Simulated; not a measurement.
## Al(111) + 1 ML Se (top) / vacuum / Al(111): current against voltage

How does Al(111) + 1 ML Se (top) / vacuum / Al(111) conduct as the bias rises, and where does the voltage fall?

Program: an electronic-structure code. Level of theory: plane-wave DFT, PBE, PAW files; relaxation of a short slab with its outermost layers held, in the first sound run; inputs show where later runs differ. Results are calculated unless marked as measured.

### Step 1. The starting structure

The cell holds 9 atoms: 8 Al and 1 Se. Its edges and angles: a = 2.862 Å, b = 2.862 Å, c = 35.624 Å, α = 90.0°, β = 90.0°, γ = 120.0°. It derives from Al. Vacuum lies along c.

### Step 2. Relaxing the junction's middle

The distances at the junction aren't known in advance. A short slab of four layers a side finds them cheaply; its lowest layers are held, and so are the top ones, which fixes the distance between the electrodes.

Contents of input.yaml:

```yaml
crystal:
  lattice:
    - [2.862347037, 0.0, 0.0]
    - [-1.4311735185, 2.4788652485, 0.0]
    - [0.0, 0.0, 35.6237529335]
  atoms:
    - { symbol: Al, position: [0.0, 0.0, 0.1684269485] }
    - { symbol: Al, position: [0.3333333333, 0.6666666667, 0.2340319557] }
    - { symbol: Al, position: [0.6666666667, 0.3333333333, 0.299636963] }
    - { symbol: Al, position: [0.0, 0.0, 0.3652419702] }
    - { symbol: Se, position: [0.0, 0.0, 0.4382599232] }
    - { symbol: Al, position: [0.0, 0.0, 0.5505445556] }
    - { symbol: Al, position: [0.3333333333, 0.6666666667, 0.6161495628] }
    - { symbol: Al, position: [0.6666666667, 0.3333333333, 0.68175457] }
    - { symbol: Al, position: [0.0, 0.0, 0.7473595773] }
kpoints:
  mp_grid: { grid: [10, 10, 1] }
hamiltonian:
  xc: pbe
scf:
  occupations: { method: fermi_dirac, width: 0.1 }
relax:
  f_tol: 0.03
  max_steps: 80
  constraints: [{ sites: [0, 1, 8, 7] }]
output:
  write_potential: true
  write_density: true
  volumetric_format: npy
```

Run with:

```bash
dft run input.yaml --threads 8 --pin off --max-ram 14336MiB --backend cpu --events-out ev --progress --plain --runs-dir out
```

Numbers of over 12 decimals in the logs are rounded to 6 here.

Output:

```text
Engine: dft, x86_64-unknown-linux-gnu
Pseudopotentials: kind: paw
Pseudopotential: Al, paw, valence charge 3, recommended cutoff 420 eV (normal), Al.paw
Pseudopotential: Se, paw, valence charge 16, recommended cutoff 420 eV (normal), Se.paw
Functional definition: PBE
  parameter kappa = 0.804
  parameter beta = 0.066725
  exchange = pbe_x(kappa = kappa, mu = beta*pi^2/3)
  correlation = pbe_c(beta = beta)
Crystal: 9 atoms, lattice volume = 252.764 Å³
Basis set: ecut = 420 eV, 4967 PW (Γ), exchange–correlation on 40×40×480 points (8 copies of the dense FFT grid, shifted against one another)
Bands: 29, of which v1, the nominal top of the filled ones, is band 20 counted from 1 (19 counted from 0)
Symmetry: 6 space group operations
Space group: P3m1 (ITA 156), of the structure as read, at distance tolerance 6.3e-5 Å
k-points: 14 of 100 (time reversal used)
Non-local potential: Al, projectors of the file, l = 0: 2, l = 1: 2, l = 2: 1
Non-local potential: Se, projectors of the file, l = 0: 2, l = 1: 2, l = 2: 3, l = 3: 1
PAW form: soft (Blöchl's): semilocal exchange-correlation on the pseudo side does not see the compensation charge
PAW one-centre angular grid: Al, 110 points (default); XC on 64 Gauss nodes
PAW one-centre angular grid: Se, 590 points (default); XC on 64 Gauss nodes
Initial density: superposition of atomic densities (neutral atoms: chi_scale 0, normalization atom), corrected by the library's trained network
Initial wavefunctions: pseudopotential atomic-orbital guess
Functional: x = pbe(κ = 0.804, μ = 0.219515), c = pbe(β = 0.066725)
SCF iter   1: F=—  HF=-9768.145395 eV  |F-HF|=—  |Δ(HF+E_count)|=         —  Δρ=5.80e-3  dr2=1.56e1  ethr=1.77e-3  ⟨swp⟩=10.9  Hψ=2522  notcnv=0  defer=1
preconditioner: auto → LDOS  [metal: Δε(μ)=0.152 eV  Ē_g=7.074 eV  σ=0.100 eV  W_gap=0.34  n_scr=22 (ndim 8)  ℏωp=12.8 eV  f_vac=0.301  D(μ)=3.17/eV (n_scr^D=16)  β→1.0]
SCF iter   2: F=—  HF=-9767.964449 eV  |F-HF|=—  |Δ(HF+E_count)|=   1.81e-1  Δρ=2.20e-3  dr2=9.33e-1  ethr=1.77e-3  ⟨swp⟩=2.4  Hψ=649  notcnv=0  defer=9
SCF iter   3: F=—  HF=-9767.951370 eV  |F-HF|=—  |Δ(HF+E_count)|=   1.31e-2  Δρ=5.85e-4  dr2=7.27e-2  ethr=1.77e-3  ⟨swp⟩=1.6  Hψ=440  notcnv=0  defer=9
SCF iter   4: F=—  HF=-9767.950938 eV  |F-HF|=—  |Δ(HF+E_count)|=   4.32e-4  Δρ=9.86e-5  dr2=1.98e-4  ethr=1.82e-4  ⟨swp⟩=1.3  Hψ=409  notcnv=0  defer=9
SCF iter   5: F=—  HF=-9767.950898 eV  |F-HF|=—  |Δ(HF+E_count)|=   4.04e-5  Δρ=2.87e-5  dr2=1.24e-5  ethr=4.95e-7  ⟨swp⟩=2.2  Hψ=611  notcnv=0  defer=9
SCF iter   6: F=-9767.950896 eV  HF=-9767.950901 eV  |F-HF|=4.79e-6  |Δ(HF+E_count)|=   3.01e-6  Δρ=6.98e-6  dr2=5.02e-6  ethr=3.10e-8  ⟨swp⟩=10.2  Hψ=3348  notcnv=0
SCF 1 converged in 6 iterations: F = -9767.950896 eV  dr2 = 5.02e-6
  greatest PAW one-centre occupation: 1.000 electrons in one spin orbital (limit 2), on the Se atom at site 4 (counted from 0), in its partial waves of l = 2
relax step   1: F+E_penalty+E_count = -9767.95089629 eV  Δ(F+E_penalty+E_count) = +0.000e0 eV  max|allowed force component| = 2.094e-1 eV/Å  Δτ_max = 0.0000 Å  (6 SCF iters, dr2 threshold 2.25e-5 eV, accepted)
Initial density: handed on by an earlier stage of this run
Initial wavefunctions: those handed on with the density
iter 1 solved again at ethr=4.59e-4 eV; its pass at ethr=3.10e-3 eV (dr2=1.84e-1 eV) is discarded
SCF iter   1: F=—  HF=-9767.990159 eV  |F-HF|=—  |Δ(HF+E_count)|=         —  Δρ=3.36e-3  dr2=1.92e-1  ethr=4.59e-4  ⟨swp⟩=1.1  Hψ=1807  notcnv=0  defer=9
preconditioner: auto → LDOS  [metal: Δε(μ)=0.047 eV  Ē_g=7.004 eV  σ=0.100 eV  W_gap=0.12  n_scr=22 (ndim 8)  ℏωp=12.7 eV  f_vac=0.298  D(μ)=4.09/eV (n_scr^D=18)  β→1.0]
SCF iter   2: F=—  HF=-9767.977558 eV  |F-HF|=—  |Δ(HF+E_count)|=   1.26e-2  Δρ=1.09e-3  dr2=1.93e-2  ethr=4.59e-4  ⟨swp⟩=2.0  Hψ=548  notcnv=0  defer=9
SCF iter   3: F=—  HF=-9767.976438 eV  |F-HF|=—  |Δ(HF+E_count)|=   1.12e-3  Δρ=3.81e-4  dr2=2.21e-3  ethr=4.83e-5  ⟨swp⟩=2.4  Hψ=627  notcnv=0  defer=9
SCF iter   4: F=—  HF=-9767.976111 eV  |F-HF|=—  |Δ(HF+E_count)|=   3.27e-4  Δρ=7.34e-5  dr2=8.77e-5  ethr=5.53e-6  ⟨swp⟩=2.0  Hψ=539  notcnv=0  defer=9
SCF iter   5: F=—  HF=-9767.976107 eV  |F-HF|=—  |Δ(HF+E_count)|=   3.89e-6  Δρ=2.52e-5  dr2=6.47e-6  ethr=2.19e-7  ⟨swp⟩=2.3  Hψ=592  notcnv=0  defer=9
SCF iter   6: F=-9767.976107 eV  HF=-9767.976107 eV  |F-HF|=8.39e-8  |Δ(HF+E_count)|=   1.99e-7  Δρ=5.88e-6  dr2=2.41e-7  ethr=6.85e-9  ⟨swp⟩=11.4  Hψ=3577  notcnv=0
SCF 2 converged in 6 iterations: F = -9767.976107 eV  dr2 = 2.41e-7
relax step   2: F+E_penalty+E_count = -9767.97610741 eV  Δ(F+E_penalty+E_count) = -2.521e-2 eV  max|allowed force component| = 5.762e-2 eV/Å  Δτ_max = 0.1501 Å  (6 SCF iters, dr2 threshold 2.74e-6 eV, accepted)
SCF iter   1: F=—  HF=-9767.978646 eV  |F-HF|=—  |Δ(HF+E_count)|=         —  Δρ=1.02e-3  dr2=1.25e-2  ethr=3.94e-4  ⟨swp⟩=2.6  Hψ=943  notcnv=0  defer=10
preconditioner: auto → LDOS  [metal: Δε(μ)=0.083 eV  Ē_g=7.038 eV  σ=0.100 eV  W_gap=0.20  n_scr=22 (ndim 8)  ℏωp=12.8 eV  f_vac=0.298  D(μ)=3.98/eV (n_scr^D=18)  β→1.0]
SCF iter   2: F=—  HF=-9767.977764 eV  |F-HF|=—  |Δ(HF+E_count)|=   8.82e-4  Δρ=2.89e-4  dr2=1.88e-3  ethr=3.13e-5  ⟨swp⟩=1.9  Hψ=592  notcnv=0  defer=10
SCF iter   3: F=—  HF=-9767.977667 eV  |F-HF|=—  |Δ(HF+E_count)|=   9.72e-5  Δρ=9.05e-5  dr2=1.12e-4  ethr=4.69e-6  ⟨swp⟩=2.0  Hψ=540  notcnv=0  defer=10
SCF iter   4: F=—  HF=-9767.977652 eV  |F-HF|=—  |Δ(HF+E_count)|=   1.50e-5  Δρ=2.45e-5  dr2=7.09e-6  ethr=2.80e-7  ⟨swp⟩=2.1  Hψ=603  notcnv=0  defer=10
SCF iter   5: F=—  HF=-9767.977585 eV  |F-HF|=—  |Δ(HF+E_count)|=   6.68e-5  Δρ=5.69e-6  dr2=2.49e-7  ethr=1.77e-8  ⟨swp⟩=2.1  Hψ=575  notcnv=0  defer=10
SCF iter   6: F=-9767.977585 eV  HF=-9767.977585 eV  |F-HF|=7.42e-9  |Δ(HF+E_count)|=   1.02e-7  Δρ=1.95e-6  dr2=2.43e-8  ethr=2.50e-10  ⟨swp⟩=10.2  Hψ=2742  notcnv=0
SCF 3 converged in 6 iterations: F = -9767.977585 eV  dr2 = 2.43e-8
relax step   3: F+E_penalty+E_count = -9767.97758501 eV  Δ(F+E_penalty+E_count) = -1.478e-3 eV  max|allowed force component| = 4.911e-2 eV/Å  Δτ_max = 0.0420 Å  (6 SCF iters, accepted)
SCF iter   1: F=—  HF=-9767.978511 eV  |F-HF|=—  |Δ(HF+E_count)|=         —  Δρ=6.02e-4  dr2=2.16e-3  ethr=6.86e-5  ⟨swp⟩=2.4  Hψ=975  notcnv=0  defer=10
preconditioner: auto → LDOS  [metal: Δε(μ)=0.082 eV  Ē_g=7.030 eV  σ=0.100 eV  W_gap=0.20  n_scr=22 (ndim 8)  ℏωp=12.8 eV  f_vac=0.298  D(μ)=3.91/eV (n_scr^D=18)  β→1.0]
SCF iter   2: F=—  HF=-9767.978329 eV  |F-HF|=—  |Δ(HF+E_count)|=   1.82e-4  Δρ=1.43e-4  dr2=3.38e-4  ethr=5.40e-6  ⟨swp⟩=2.0  Hψ=644  notcnv=0  defer=10
SCF iter   3: F=—  HF=-9767.978317 eV  |F-HF|=—  |Δ(HF+E_count)|=   1.21e-5  Δρ=2.71e-5  dr2=1.02e-5  ethr=8.46e-7  ⟨swp⟩=1.8  Hψ=483  notcnv=0  defer=10
SCF iter   4: F=—  HF=-9767.978254 eV  |F-HF|=—  |Δ(HF+E_count)|=   6.27e-5  Δρ=8.92e-6  dr2=9.97e-7  ethr=2.54e-8  ⟨swp⟩=2.1  Hψ=621  notcnv=0  defer=10
SCF iter   5: F=-9767.978254 eV  HF=-9767.978254 eV  |F-HF|=1.68e-8  |Δ(HF+E_count)|=   1.87e-7  Δρ=2.34e-6  dr2=5.43e-8  ethr=2.50e-10  ⟨swp⟩=10.2  Hψ=2729  notcnv=0
SCF 4 converged in 5 iterations: F = -9767.978254 eV  dr2 = 5.43e-8
relax step   4: F+E_penalty+E_count = -9767.97825438 eV  Δ(F+E_penalty+E_count) = -6.694e-4 eV  max|allowed force component| = 5.179e-3 eV/Å  Δτ_max = 0.0309 Å  (5 SCF iters, accepted)
NSCF: frozen V_eff on 14 k-points
the band table was solved once a step of the walk had ended and its energy, with any forces and stress, was formed, with the checks that follow a solve (2846 applications of the Hamiltonian). They found nothing against the state; the energy, forces and stress were not computed again (output.eigenvalues in the input reference)
WARN: The output density's exchange-correlation potential varies sharply where the density is thin. Do not read a vacuum level from v_tot or v_xc, or from such a field of the output density. On a cell that repeats whose density bears no net charge and no dipole along the vacuum's axis use v_es (v_loc + v_h of the components); under efield.dipole_correction with no amplitude use v_es + v_field, which holds any externa [...]
SCF converged after 5 iterations
Free energy (F): -9767.978254 eV
Harris-Foulkes:  -9767.978254 eV  (|F-HF|=1.68e-8)
Internal energy: -9767.850972 eV  (E = F + TS)
E sigma→0 (E₀):  -9767.914613 eV
Entropy (-TS):   -0.127282 eV (-14.142 meV/atom)
Fermi energy:    3.574344 eV
--- Per-component energies (eV) ---
  E_band       = -483.256240
  E_kinetic    = 291.399413
  E_local      = -30727.115822  (includes V_loc(G=0)·N_el)
  E_nonlocal   = -511.385256
  E_hartree    = 15299.451786
  E_xc         = -417.420198
  E_vxc        = -323.642724  (∫ρ·V_xc dr)
  E_paw        = -5650.139416  (= ΣΔE_a)
  E_vpaw       = 188.620295  (= ΣTr[D̂ρ^β])
  E_aug_tail   = -0.000611  (compensation charges beyond the density's cutoff)
  E_ewald      = 11947.359132
  E_smearing   = -0.127282  (= −TS)
  E_closure    = 0.000000  (closes the sum)
  Σ components = -9767.978254   (vs F -9767.978254, Δ=0.00e0)
--- Forces (eV/Å), atoms counted from 1 ---
  atom   1  Al    -0.00000000    -0.00000000    -0.05262124
  atom   2  Al     0.00000000     0.00000000     0.19386620
  atom   3  Al     0.00000000     0.00000000    -0.00343470
  atom   4  Al     0.00000000     0.00000000     0.00517904
  atom   5  Se     0.00000000     0.00000000    -0.00005472
  atom   6  Al     0.00000000    -0.00000000    -0.00113815
  atom   7  Al    -0.00000000    -0.00000000    -0.00018314
  atom   8  Al    -0.00000000     0.00000000    -0.22897852
  atom   9  Al     0.00000000     0.00000000     0.08735636
  max |Σ_I F_I| component: 8.86e-6 eV/Å
--- Band table (eV; the first three rows and the last of 14) ---
  k-point 0: bands = [... 16 lower, 1.0639, 2.8880, 3.8512, 5.6724, 6.4802, 7.2768, 7.2768, 7.2851, ... 5 higher]
  k-point 1: bands = [... 16 lower, 1.2796, 3.1112, 4.0639, 5.8393, 5.8958, 6.6987, 6.8856, 7.5185, ... 5 higher]
  k-point 2: bands = [... 16 lower, 1.9051, 3.0688, 3.7694, 4.6877, 6.0451, 6.4604, 7.2000, 7.7563, ... 5 higher]
  k-point 13: bands = [... 16 lower, 1.5536, 1.6373, 1.9363, 2.3444, 2.3796, 2.5259, 2.6163, 3.5373, ... 5 higher]
--- Relaxed structure (4 steps of the walk, 4 accepted, 0 SCFs on fresh bases) ---
  F+E_penalty+E_count = -9767.97825438 eV   max|allowed force component| = 5.179e-3 eV/Å
  atoms:
    - { symbol: Al, position: [0.0, 0.0, 0.1684269485] }
    - { symbol: Al, position: [0.333333, 0.666667, 0.2340319557] }
    - { symbol: Al, position: [0.666667, 0.333333, 0.301882] }
    - { symbol: Al, position: [7.722042575681182e-18, 0, 0.370082] }
    - { symbol: Se, position: [8.54143718121058e-18, 0, 0.443613] }
    - { symbol: Al, position: [-8.66387341832455e-18, 0, 0.545114] }
    - { symbol: Al, position: [0.333333, 0.666667, 0.613791] }
    - { symbol: Al, position: [0.666667, 0.333333, 0.68175457] }
    - { symbol: Al, position: [0.0, 0.0, 0.7473595773] }
```

The job ended after 1.9 s (8 threads of AMD EPYC 9R45, shared host; peak memory 0.78 GiB; 13 s of CPU time).

The steps of the relaxation:

| step | energy less that of the first step (eV) | largest force component (eV/Å) |
| --- | --- | --- |
| 1 | 0.0000 | 0.2094 |
| 2 | -0.0252 | 0.0576 |
| 3 | -0.0267 | 0.0491 |
| 4 | -0.0274 | 0.0052 |

The run keeps the 6 symmetry operations that it works with, so distortions that break them were not tested.

The atoms that moved most (Å):

| atom | dx | dy | dz | length |
| --- | --- | --- | --- | --- |
| Al6 | 0.000 | 0.000 | -0.193 | 0.193 |
| Se5 | 0.000 | 0.000 | 0.191 | 0.191 |
| Al4 | 0.000 | 0.000 | 0.172 | 0.172 |
| Al7 | 0.000 | 0.000 | -0.084 | 0.084 |
| Al3 | 0.000 | 0.000 | 0.080 | 0.080 |

Numbers from this step:

| Quantity | Value |
| --- | --- |
| free energy | -9767.9783 eV |
| energy at zero smearing | -9767.9146 eV |
| Fermi energy | 3.574 eV |

The largest force component on a free atom ends at 0.0052 eV/Å, under the tolerance of 0.03, after 4 steps.

[end of part 1 of 2]

[Logs are printed without paths, hosts, clocks, repeated set-up lines and the standing remarks that a program may print on its own settings, such as how far it seeks lower states.]

[Hosts, paths, dates, database ids (printed as entryN), source tags and the programs' standing remarks are cut or masked in the printed files.]
